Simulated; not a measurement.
**Ba chain started as a strip of triangles: period, moment and channels by functional**

Aim: how far do the period, the moment and the conductance of the Ba chain started as a strip of triangles depend on the functional, the datasets and spin-orbit coupling, and at what cost?

Program: an electronic-structure code. Level of theory: DFT PBE, plane waves, PAW; relaxation of a chain's period, in the first sound run; inputs show where later runs differ. Results are calculated unless marked as measured.

## 1. The starting structure

The cell holds 2 atoms: 2 Ba. Its edges and angles: a = 13.500 Å, b = 12.000 Å, c = 4.208 Å, α = 90.0°, β = 90.0°, γ = 90.0°. Vacuum lies along a and b. The structure's axis is c.

Structure file:

```cif
data_structure
_symmetry_space_group_name_H-M 'P 1'
_symmetry_Int_Tables_number 1
_cell_length_a 13.5000
_cell_length_b 12.0000
_cell_length_c 4.2076
_cell_angle_alpha 90.000
_cell_angle_beta 90.000
_cell_angle_gamma 90.000
_cell_volume 681.62
loop_
_atom_site_label
_atom_site_type_symbol
_atom_site_fract_x
_atom_site_fract_y
_atom_site_fract_z
_atom_site_occupancy
Ba1 Ba 0.36686 0.50000 0.00000 1
Ba2 Ba 0.63314 0.50000 0.50000 1
```

## 2. The relaxed wire, level PBE, cutoff 420 eV

Band widths follow the bond lengths, so the chain is relaxed first. The atoms and the third cell vector are free; the box across stays fixed as vacuum. Moments are seeded so that a magnetic state can form if it lies lower. A Fermi-Dirac smearing is set since the result may be a metal. The pressure printed is a third of the stress's trace over the whole box, vacuum included; only the stress along the axis is relaxed.

input.yaml reads:

```yaml
crystal:
  lattice:
    - [13.5, 0.0, 0.0]
    - [0.0, 12.0, 0.0]
    - [0.0, 0.0, 4.20755]
  atoms:
    - { symbol: Ba, position: [0.366859259, 0.5, 0.0], spin: 0.5 }
    - { symbol: Ba, position: [0.633140741, 0.5, 0.5], spin: 0.5 }
magnetization:
  spin_polarized: true
kpoints:
  mp_grid: { grid: [1, 1, 20] }
scf:
  occupations: { method: fermi_dirac, width: 0.05 }
hamiltonian:
  xc: pbe
relax:
  cell: { fix: [a, b, alpha, beta, gamma] }
  max_steps: 60
```

Run with:

```console
$ dft run input.yaml --threads 4 --pin off --max-ram 16384MiB --backend cpu --events-out ev --progress --plain --runs-dir out
```

Numbers of over 12 decimals in the logs are rounded to 6 here.

The program printed:

```text
Engine: dft, x86_64-unknown-linux-gnu
Pseudopotentials: kind: paw
Pseudopotential: Ba, paw, valence charge 10, recommended cutoff 420 eV (normal), Ba.paw
Functional definition: PBE
  parameter kappa = 0.804
  parameter beta = 0.066725
  exchange = pbe_x(kappa = kappa, mu = beta*pi^2/3)
  correlation = pbe_c(beta = beta)
Crystal: 2 atoms, lattice volume = 681.623 Å³
Basis set: ecut = 420 eV, 13251 PW (Γ), exchange–correlation on 192×162×60 points (8 copies of the dense FFT grid, shifted against one another)
Bands: 15, of which v1, the nominal top of the filled ones, is band 10 counted from 1 (9 counted from 0)
Symmetry: 8 space group operations
Space group: Pmma (ITA 51), of the structure as read, at distance tolerance 8.8e-5 Å
Magnetic group: BNS 51.289 (UNI 387), of the structure as read, at distance tolerance 8.8e-5 Å
k-points: 11 of 20
Non-local potential: Ba, projectors of the file, l = 0: 3, l = 1: 2, l = 2: 2, l = 3: 2
PAW form: soft (Blöchl's): semilocal exchange-correlation on the pseudo side does not see the compensation charge
PAW one-centre angular grid: Ba, 194 points (default); XC on 64 Gauss nodes
Initial density: superposition of atomic densities (neutral atoms: chi_scale 0, normalization atom)
Starting moments: Σ|m| = 1 μB on 2 of 2 sites
Initial wavefunctions: pseudopotential atomic-orbital guess
Functional: x = pbe(κ = 0.804, μ = 0.219515), c = pbe(β = 0.066725)
SCF iter   1: F=—  HF=-11897.989944 eV  |F-HF|=—  |Δ(HF+E_count)|=         —  Δρ=6.58e-3 (↑5.66e-3 ↓6.58e-3)  dr2=5.42e0  dr2_m=6.45e-2  M=0.206 μB ∫|m|=0.209 μB  β_m=0.30  ethr=3.10e-3  ⟨swp⟩=12.7  Hψ=3054  notcnv=0
preconditioner: auto → LDOS  [metal: Δε(μ)=0.060 eV  Ē_g=1.673 eV  σ=0.050 eV  W_gap=0.29  n_scr=32 (ndim 8)  ℏωp=2.8 eV  f_vac=0.570  D(μ)=3.32/eV (n_scr^D=10)]
spin=Collinear: LDOS preconditioning applied to the charge; magnetization (m = ρ↑ − ρ↓) channel mixes plain (no charge-response kernel on spin).
SCF iter   2: F=—  HF=-11897.314049 eV  |F-HF|=—  |Δ(HF+E_count)|=   6.76e-1  Δρ=4.44e-3 (↑3.92e-3 ↓4.44e-3)  dr2=2.41e0  dr2_m=3.09e-2  M=0.282 μB ∫|m|=0.282 μB  β_m=0.30  ethr=3.10e-3  ⟨swp⟩=3.3  Hψ=694  notcnv=0
SCF iter   3: F=—  HF=-11896.911032 eV  |F-HF|=—  |Δ(HF+E_count)|=   4.03e-1  Δρ=2.40e-3 (↑2.40e-3 ↓1.89e-3)  dr2=3.23e-1  dr2_m=1.64e-2  M=0.273 μB ∫|m|=0.274 μB  β_m=0.30  ethr=3.10e-3  ⟨swp⟩=4.7  Hψ=988  notcnv=0  defer=1
SCF iter   4: F=—  HF=-11896.909033 eV  |F-HF|=—  |Δ(HF+E_count)|=   2.00e-3  Δρ=1.46e-3 (↑1.45e-3 ↓1.46e-3)  dr2=9.52e-2  dr2_m=8.10e-3  M=0.299 μB ∫|m|=0.299 μB  β_m=0.30  ethr=1.61e-3  ⟨swp⟩=3.2  Hψ=560  notcnv=0
SCF iter   5: F=—  HF=-11896.909465 eV  |F-HF|=—  |Δ(HF+E_count)|=   4.32e-4  Δρ=8.82e-4 (↑8.49e-4 ↓8.82e-4)  dr2=6.68e-3  dr2_m=3.89e-3  M=0.364 μB ∫|m|=0.364 μB  β_m=0.30  ethr=4.76e-4  ⟨swp⟩=3.4  Hψ=572  notcnv=0
SCF iter   6: F=—  HF=-11896.913797 eV  |F-HF|=—  |Δ(HF+E_count)|=   4.33e-3  Δρ=6.02e-4 (↑6.02e-4 ↓5.75e-4)  dr2=3.49e-3  dr2_m=1.97e-3  M=0.394 μB ∫|m|=0.394 μB  β_m=0.30  ethr=3.34e-5  ⟨swp⟩=2.6  Hψ=647  notcnv=0
SCF iter   7: F=—  HF=-11896.917197 eV  |F-HF|=—  |Δ(HF+E_count)|=   3.40e-3  Δρ=4.24e-4 (↑4.23e-4 ↓4.24e-4)  dr2=9.44e-4  dr2_m=1.04e-3  M=0.435 μB ∫|m|=0.435 μB  β_m=0.30  ethr=1.74e-5  ⟨swp⟩=2.0  Hψ=445  notcnv=0
SCF iter   8: F=—  HF=-11896.919393 eV  |F-HF|=—  |Δ(HF+E_count)|=   2.20e-3  Δρ=3.30e-4 (↑3.30e-4 ↓2.97e-4)  dr2=2.65e-4  dr2_m=6.01e-4  M=0.471 μB ∫|m|=0.471 μB  β_m=1.00  ethr=4.72e-6  ⟨swp⟩=2.0  Hψ=469  notcnv=0
SCF iter   9: F=—  HF=-11896.924404 eV  |F-HF|=—  |Δ(HF+E_count)|=   5.01e-3  Δρ=3.19e-4 (↑3.19e-4 ↓2.04e-4)  dr2=3.15e-3  dr2_m=3.24e-4  M=0.602 μB ∫|m|=0.603 μB  β_m=1.00  ethr=1.33e-6  ⟨swp⟩=3.2  Hψ=673  notcnv=0
SCF iter  10: F=—  HF=-11896.929387 eV  |F-HF|=—  |Δ(HF+E_count)|=   4.98e-3  Δρ=4.63e-4 (↑4.63e-4 ↓3.63e-4)  dr2=1.31e-2  dr2_m=5.00e-4  M=0.759 μB ∫|m|=0.762 μB  β_m=1.00  ethr=1.33e-6  ⟨swp⟩=3.0  Hψ=611  notcnv=0
SCF iter  11: F=—  HF=-11896.934698 eV  |F-HF|=—  |Δ(HF+E_count)|=   5.31e-3  Δρ=5.80e-4 (↑5.80e-4 ↓5.56e-4)  dr2=2.57e-2  dr2_m=7.64e-4  M=0.942 μB ∫|m|=0.945 μB  β_m=1.00  ethr=1.33e-6  ⟨swp⟩=3.0  Hψ=592  notcnv=0
SCF iter  12: F=—  HF=-11896.941424 eV  |F-HF|=—  |Δ(HF+E_count)|=   6.73e-3  Δρ=7.47e-4 (↑7.18e-4 ↓7.47e-4)  dr2=4.22e-2  dr2_m=1.18e-3  M=1.153 μB ∫|m|=1.157 μB  β_m=1.00  ethr=1.33e-6  ⟨swp⟩=3.2  Hψ=648  notcnv=0
SCF iter  13: F=—  HF=-11896.951740 eV  |F-HF|=—  |Δ(HF+E_count)|=   1.03e-2  Δρ=9.48e-4 (↑8.89e-4 ↓9.48e-4)  dr2=6.59e-2  dr2_m=1.58e-3  M=1.381 μB ∫|m|=1.385 μB  β_m=1.00  ethr=1.33e-6  ⟨swp⟩=3.0  Hψ=651  notcnv=0
SCF iter  14: F=—  HF=-11896.962518 eV  |F-HF|=—  |Δ(HF+E_count)|=   1.08e-2  Δρ=9.86e-4 (↑9.70e-4 ↓9.86e-4)  dr2=7.96e-2  dr2_m=1.27e-3  M=1.553 μB ∫|m|=1.558 μB  β_m=1.00  ethr=1.33e-6  ⟨swp⟩=3.0  Hψ=697  notcnv=0
SCF iter  15: F=—  HF=-11896.970009 eV  |F-HF|=—  |Δ(HF+E_count)|=   7.49e-3  Δρ=1.02e-3 (↑1.02e-3 ↓9.36e-4)  dr2=8.67e-2  dr2_m=7.72e-4  M=1.646 μB ∫|m|=1.651 μB  β_m=0.30  ethr=1.33e-6  ⟨swp⟩=3.1  Hψ=675  notcnv=0
Mixer restart at iter 15: flushing history
spin-set hold released at iteration 15 (site moments' squared step at or under half its running peak, from the soft ceiling on): the magnetisation degrees of freedom join the quasi-Newton model from the next iteration; the mixer history was flushed
SCF iter  16: F=—  HF=-11896.964415 eV  |F-HF|=—  |Δ(HF+E_count)|=   5.59e-3  Δρ=7.61e-4 (↑7.61e-4 ↓7.31e-4)  dr2=5.32e-2  dr2_m=5.16e-4  M=1.662 μB ∫|m|=1.667 μB  β_m=0.65  ethr=1.33e-6  ⟨swp⟩=2.9  Hψ=678  notcnv=0
SCF iter  17: F=—  HF=-11896.958356 eV  |F-HF|=—  |Δ(HF+E_count)|=   6.06e-3  Δρ=2.05e-4 (↑1.39e-4 ↓2.05e-4)  dr2=1.95e-3  dr2_m=6.26e-5  M=1.714 μB ∫|m|=1.722 μB  β_m=0.77  ethr=1.33e-6  ⟨swp⟩=4.2  Hψ=1008  notcnv=0
SCF iter  18: F=—  HF=-11896.959412 eV  |F-HF|=—  |Δ(HF+E_count)|=   1.06e-3  Δρ=6.52e-5 (↑6.52e-5 ↓5.23e-5)  dr2=7.13e-5  dr2_m=1.33e-5  M=1.721 μB ∫|m|=1.730 μB  β_m=0.89  ethr=1.33e-6  ⟨swp⟩=2.9  Hψ=687  notcnv=0
SCF iter  19: F=—  HF=-11896.959725 eV  |F-HF|=—  |Δ(HF+E_count)|=   3.13e-4  Δρ=2.62e-5 (↑2.62e-5 ↓2.12e-5)  dr2=1.62e-5  dr2_m=2.06e-6  M=1.717 μB ∫|m|=1.726 μB  β_m=0.89  ethr=3.56e-7  ⟨swp⟩=2.7  Hψ=601  notcnv=0
SCF iter  20: F=—  HF=-11896.959757 eV  |F-HF|=—  |Δ(HF+E_count)|=   3.23e-5  Δρ=1.24e-5 (↑1.24e-5 ↓8.98e-6)  dr2=1.94e-6  dr2_m=6.05e-7  M=1.716 μB ∫|m|=1.725 μB  β_m=0.95  ethr=8.08e-8  ⟨swp⟩=2.4  Hψ=559  notcnv=0
[...]
iter 9 did not close the SCF: its close was put off for a magnetic moment that had not settled (scf_convergence_deferred on its scf_iter line)
SCF iter   9: F=-11896.968594 eV  HF=-11896.968594 eV  |F-HF|=7.30e-8  |Δ(HF+E_count)|=   4.49e-7  Δρ=1.19e-6 (↑1.15e-6 ↓1.19e-6)  dr2=2.85e-9  dr2_m=8.53e-9  M=1.401 μB ∫|m|=1.416 μB  β_m=0.98  ethr=1.64e-10  ⟨swp⟩=5.5  Hψ=1243  notcnv=0
iter 10 did not close the SCF: its close was put off for a magnetic moment that had not settled (scf_convergence_deferred on its scf_iter line)
SCF iter  10: F=-11896.968594 eV  HF=-11896.968594 eV  |F-HF|=3.13e-8  |Δ(HF+E_count)|=   1.98e-7  Δρ=8.42e-7 (↑8.42e-7 ↓7.89e-7)  dr2=2.48e-9  dr2_m=4.08e-9  M=1.401 μB ∫|m|=1.416 μB  β_m=0.99  ethr=1.42e-11  ⟨swp⟩=2.0  Hψ=1315  notcnv=0
iter 11 did not close the SCF: its close was put off for a magnetic moment that had not settled (scf_convergence_deferred on its scf_iter line)
SCF iter  11: F=-11896.968594 eV  HF=-11896.968594 eV  |F-HF|=2.61e-9  |Δ(HF+E_count)|=   1.36e-7  Δρ=3.58e-7 (↑3.58e-7 ↓3.13e-7)  dr2=2.81e-9  dr2_m=5.62e-10  M=1.401 μB ∫|m|=1.416 μB  β_m=1.00  ethr=1.24e-11  ⟨swp⟩=2.0  Hψ=1336  notcnv=0
SCF iter  12: F=-11896.968594 eV  HF=-11896.968594 eV  |F-HF|=2.04e-10  |Δ(HF+E_count)|=   1.19e-8  Δρ=9.53e-8 (↑9.53e-8 ↓7.07e-8)  dr2=3.35e-10  dr2_m=2.79e-11  M=1.401 μB ∫|m|=1.416 μB  ethr=1.24e-11  ⟨swp⟩=1.8  Hψ=1157  notcnv=0
SCF 3 converged in 12 iterations: F = -11896.968594 eV  dr2 = 3.35e-10
relax step   3: F+E_penalty+E_count = -11896.96859424 eV  Δ(F+E_penalty+E_count) = -6.855e-3 eV  max|allowed force component| = 3.919e-2 eV/Å  Δτ_max = 0.0305 Å  P = -0.006 GPa  Ω = 708.292 Å³  energy of the carried Pulay correction = -3.134e-5 eV  fix = [a, b, alpha, beta, gamma]  reactions: a -0.007, b -0.000 GPa  (12 SCF iters, dr2 threshold 3.29e-8 eV, accepted)
[...]
relax step   4: F+E_penalty+E_count = -11896.96954121 eV  Δ(F+E_penalty+E_count) = -9.470e-4 eV  max|allowed force component| = 1.463e-2 eV/Å  Δτ_max = 0.0326 Å  P = +0.010 GPa  Ω = 706.846 Å³  energy of the carried Pulay correction = -2.967e-5 eV  fix = [a, b, alpha, beta, gamma]  reactions: a +0.034, b +0.000 GPa  (11 SCF iters, dr2 threshold 9.60e-8 eV, accepted)
[...]
relax step   5: F+E_penalty+E_count = -11896.96967800 eV  Δ(F+E_penalty+E_count) = -1.368e-4 eV  max|allowed force component| = 6.505e-4 eV/Å  Δτ_max = 0.0078 Å  P = +0.008 GPa  Ω = 706.005 Å³  energy of the carried Pulay correction = -2.869e-5 eV  fix = [a, b, alpha, beta, gamma]  reactions: a +0.024, b +0.000 GPa  (9 SCF iters, dr2 threshold 1.34e-8 eV, accepted)
Initial wavefunctions: pseudopotential atomic-orbital guess (no wavefunctions were taken with the density)
iter 1 solved again at ethr=2.00e-5 eV; its pass at ethr=3.10e-3 eV (dr2=4.00e-3 eV) is discarded
SCF iter   1: F=—  HF=-11896.969667 eV  |F-HF|=—  |Δ(HF+E_count)|=         —  Δρ=2.47e-6 (↑2.47e-6 ↓1.93e-6)  dr2=1.14e-7  dr2_m=3.36e-9  M=1.486 μB ∫|m|=1.499 μB  β_m=0.30  ethr=2.00e-5  ⟨swp⟩=2.7  Hψ=3539  notcnv=0
eigensolver tolerance schedule: the retry pair's looser diagonalisation over-reported the residual by 35204.25 of it (diagonalisation noise at an unbounded share of the residual, at the tolerance the schedule requests for it); recorded, not acted on — ethr = c·dr2/N_el stays at c = 1.0e-1
preconditioner: auto → LDOS  [metal: Δε(μ)=0.028 eV  Ē_g=1.335 eV  σ=0.050 eV  W_gap=0.14  n_scr=32 (ndim 8)  ℏωp=2.8 eV  f_vac=0.611  D(μ)=5.53/eV (n_scr^D=20)]
spin=Collinear: LDOS preconditioning applied to the charge; magnetization (m = ρ↑ − ρ↓) channel mixes plain (no charge-response kernel on spin).
SCF iter   2: F=—  HF=-11896.969705 eV  |F-HF|=—  |Δ(HF+E_count)|=   3.86e-5  Δρ=1.39e-6 (↑1.39e-6 ↓1.14e-6)  dr2=2.50e-8  dr2_m=4.14e-10  M=1.486 μB ∫|m|=1.499 μB  β_m=0.27  ethr=5.68e-10  ⟨swp⟩=4.9  Hψ=1000  notcnv=0
SCF iter   3: F=—  HF=-11896.969707 eV  |F-HF|=—  |Δ(HF+E_count)|=   1.75e-6  Δρ=1.11e-6 (↑1.11e-6 ↓9.10e-7)  dr2=1.15e-8  dr2_m=2.75e-10  M=1.486 μB ∫|m|=1.499 μB  β_m=0.63  ethr=1.25e-10  ⟨swp⟩=2.4  Hψ=413  notcnv=0
SCF iter   4: F=—  HF=-11896.969713 eV  |F-HF|=—  |Δ(HF+E_count)|=   5.62e-6  Δρ=1.68e-7 (↑1.68e-7 ↓1.61e-7)  dr2=9.14e-10  dr2_m=1.76e-11  M=1.486 μB ∫|m|=1.499 μB  β_m=0.72  ethr=5.76e-11  ⟨swp⟩=3.1  Hψ=618  notcnv=0
SCF iter   5: F=—  HF=-11896.969710 eV  |F-HF|=—  |Δ(HF+E_count)|=   2.69e-6  Δρ=6.90e-8 (↑6.90e-8 ↓6.05e-8)  dr2=1.06e-10  dr2_m=1.09e-11  M=1.486 μB ∫|m|=1.499 μB  β_m=0.77  ethr=4.57e-12  ⟨swp⟩=4.7  Hψ=693  notcnv=0
SCF iter   6: F=—  HF=-11896.969710 eV  |F-HF|=—  |Δ(HF+E_count)|=   3.13e-9  Δρ=4.82e-8 (↑4.82e-8 ↓4.13e-8)  dr2=5.37e-11  dr2_m=6.25e-12  M=1.486 μB ∫|m|=1.499 μB  β_m=0.89  ethr=1.00e-12  ⟨swp⟩=8.6  Hψ=1627  notcnv=0
SCF iter   7: F=-11896.969710 eV  HF=-11896.969710 eV  |F-HF|=8.55e-11  |Δ(HF+E_count)|=   1.55e-9  Δρ=1.93e-8 (↑1.93e-8 ↓1.88e-8)  dr2=9.27e-12  dr2_m=1.49e-12  M=1.486 μB ∫|m|=1.499 μB  ethr=1.00e-12  ⟨swp⟩=5.2  Hψ=1622  notcnv=0
SCF 6 converged in 7 iterations: F = -11896.969710 eV  dr2 = 9.27e-12
relax step   6: F+E_penalty+E_count = -11896.96971008 eV  Δ(F+E_penalty+E_count) = -3.208e-5 eV  max|allowed force component| = 6.539e-4 eV/Å  Δτ_max = 0.0000 Å  P = +0.008 GPa  Ω = 706.005 Å³  fix = [a, b, alpha, beta, gamma]  reactions: a +0.024, b +0.000 GPa  stress off target by 8.15e-4 GPa on what of the cell is left free  SCF on the basis re-selected at this cell (its energy is not comparable with the rows above)  (7 SCF iters)
basis re-selected at this cell: Δ(F+E_penalty+E_count) = -3.208e-5 eV, ΔP = +0.000 GPa vs the last step (what re-selecting the basis moved, of the pressure what is left beyond the Pulay correction that the steps carried, after the strain that the cell walked since its last selection, with what the two solves' SCF thresholds leave and, on support functions, any second-order correction that the steps lacked; it is no m [...]
SCF converged after 7 iterations
Magnetization: 1.4859 μB (10.7430 up, 9.2570 down)
Absolute magnetization: 1.5004 μB (∫|ρ↑−ρ↓|, with the PAW one-centre terms)
Spin contamination: 0.0305 ħ² per cell (⟨S²⟩ above its minimum at these occupations)
Per-site moments (μB) at R_I (Å): [(0.323093, 1.736601), (0.323093, 1.736601)]
Free energy (F): -11896.969710 eV
Harris-Foulkes:  -11896.969710 eV  (|F-HF|=8.55e-11)
Internal energy: -11896.924903 eV  (E = F + TS)
E sigma→0 (E₀):  -11896.947307 eV
Entropy (-TS):   -0.044807 eV (-22.403 meV/atom)
Fermi energy:    -0.711128 eV
--- Per-component energies (eV) ---
  E_band       = -313.380077
  E_kinetic    = 331.359674
  E_local      = -2315.800124  (includes V_loc(G=0)·N_el)
  E_nonlocal   = 114.248463
  E_hartree    = 946.353882
  E_xc         = -330.961409
  E_vxc        = -264.372296  (∫ρ·V_xc dr)
  E_paw        = -10451.644423  (= ΣΔE_a)
  E_vpaw       = -71.523496  (= ΣTr[D̂ρ^β])
  E_aug_tail   = -0.000004  (compensation charges beyond the density's cutoff)
  E_ewald      = -190.480964
  E_smearing   = -0.044807  (= −TS)
  E_closure    = 0.000000  (closes the sum)
  Σ components = -11896.969710   (vs F -11896.969710, Δ=0.00e0)
--- Forces (eV/Å), atoms counted from 1 ---
  atom   1  Ba    -0.00065386     0.00000000     0.00000000
  atom   2  Ba     0.00065386     0.00000000     0.00000000
  max |Σ_I F_I| component: 1.08e-19 eV/Å
--- Stress (GPa, compression-positive) ---
        0.023636       0.000000       0.000000
        0.000000       0.000068       0.000000
        0.000000       0.000000      -0.000815
  P = ⅓ Tr σ = 0.0076 GPa (0.076 kbar)
--- Relaxed structure (5 steps of the walk, 5 accepted, 1 SCFs on fresh bases) ---
  F+E_penalty+E_count = -11896.96971008 eV   max|allowed force component| = 6.539e-4 eV/Å   (the final SCF, on the basis selected at the relaxed cell)
  cell:  # Å, volume = 706.0046 Å³
    - [13.5, 0.0, 0.0]
    - [0.0, 12.0, 0.0]
    - [0.0, 0.0, 4.358053]
  atoms:
    - { symbol: Ba, position: [0.366587, 0.5, 0.0] }
    - { symbol: Ba, position: [0.633413, 0.5, 0.5] }
```

It took 49 s on 4 threads of Intel Xeon Platinum 8259CL at 2.50GHz (Skylake/Cascade Lake), shared host; peak memory 1.1 GiB.

Relaxation path:

```
step  energy less that of the first step (eV)  largest force component (eV/Å)  pressure (GPa)  volume (Å³)
   1                                   0.0000                          0.0000            0.05       681.62
   2                                  -0.0020                          0.0049            0.05       684.23
   3                                  -0.0088                          0.0392           -0.01       708.29
   4                                  -0.0098                          0.0146            0.01       706.85
   5                                  -0.0099                          0.0007            0.01       706.00
  6*                                  -0.0099                          0.0007            0.01       706.00
```

Relaxation steps marked * repeat the geometry before them on a plane-wave basis chosen anew for their cell, so energy and pressure can jump there.

The run keeps the 8 symmetry operations that it works with, so distortions that break them were not tested.

```csv
cell as run,before,after,change
c (Å),4.208,4.358,+3.6 %
```

Final coordinates:

```
Ba
1.0
    13.50000    0.00000    0.00000
     0.00000   12.00000    0.00000
     0.00000    0.00000    4.35805
Ba
2
Direct
  0.36659 0.50000 0.00000
  0.63341 0.50000 0.50000
```

This step gave:

- energy at zero smearing: -11896.9473 eV
- total moment: 1.486 μB
- absolute moment: 1.500 μB
- cell length along the wire: 4.358 Å

Site moment by atom:

| atom | site moment (μB) |
| --- | --- |
| Ba1 | 0.323 |
| Ba2 | 0.323 |

The cell's length comes to 4.358 Å with an absolute moment of 1.50 μB a cell.

(Part 1 of 3 ends here.)

[Logs are printed without paths, hosts, clocks, repeated set-up lines and the standing remarks that a program may print on its own settings, such as how far it seeks lower states.]

[Hosts, paths, dates, database ids (printed as entryN), source tags and the programs' standing remarks are cut or masked in the printed files.]
